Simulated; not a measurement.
Computed results, one entry a study.

## Core levels around Au_Si in Si (Fd-3m)

The cell holds 64 atoms: 63 Si and 1 Au. Its edges and angles: a = 10.940 Å, b = 10.940 Å, c = 10.940 Å, α = 90.0°, β = 90.0°, γ = 90.0°. It derives from Si (space group Fd-3m). Nearest the centre at fractional (0.500, 0.500, 0.500): Au57 at 0.00 Å, Si16 at 2.42 Å, Si61 at 2.42 Å, Si23 at 2.42 Å, Si38 at 2.43 Å, Si27 at 3.79 Å, Si59 at 3.80 Å, Si19 at 3.80 Å.

* method: plane-wave PAW DFT, PBE; core-level binding energies by total-energy differences with a full core hole, atom by atom
* program: unnamed code
* settings: cutoff 420 eV, 1×1×1 k-mesh, smearing width 0.01 eV, host energy dense -635.809 eV/atom, host miss at planned k 0.103727 eV/atom, planned k 1x1x1 Gamma-centred, labelled Si_a: 0, Au_b: 56, Si_c: 15, Si_d: 26, Si_e: 27, Si_f: 57, PAW set soft 2, cell from the host's, relaxed in a run of its own
* cost: 1 run, 3.6 min in all on 4 threads of Arm Neoverse V1, shared host (the runs of this entry)
* notes: In doubt: the core-hole state may not be the lowest, which bears on core levels. The run is spin-polarised, with a total moment of 1.00 μB a cell (absolute 1.17). One k-point samples the zone, so gaps and level spacings can miss the band edges. The program’s warnings: stability check not made. Keep in mind: sampling at the zone centre alone can move energies of charged and open-shell states by tenths of an eV or more in cells of this size; PBE makes the gap too small and tends to spread out bound carriers; spin–orbit coupling, which can matter with heavy atoms, is left out.
* shift of Si 2p on Si16, 2.4 Å from the centre: -0.46 eV
* shift of Si 2p on Si58, 3.9 Å from the centre: -0.12 eV
* shift of Si 2p on Si28, 3.9 Å from the centre: -0.07 eV
* shift of Si 2p on Si27, 3.8 Å from the centre: -0.03 eV

The largest shift is -0.46 eV, on Si16: a lower binding energy, as for an atom that has gained charge or whose hole is screened by the defect's electrons. Total-energy differences hold the final-state screening. The far atom is only some ångströms off, so it stands for the bulk roughly; holes see their images.

[Hosts, paths, dates, database ids (printed as entryN), source tags and the programs' standing remarks are cut or masked in the printed files.]
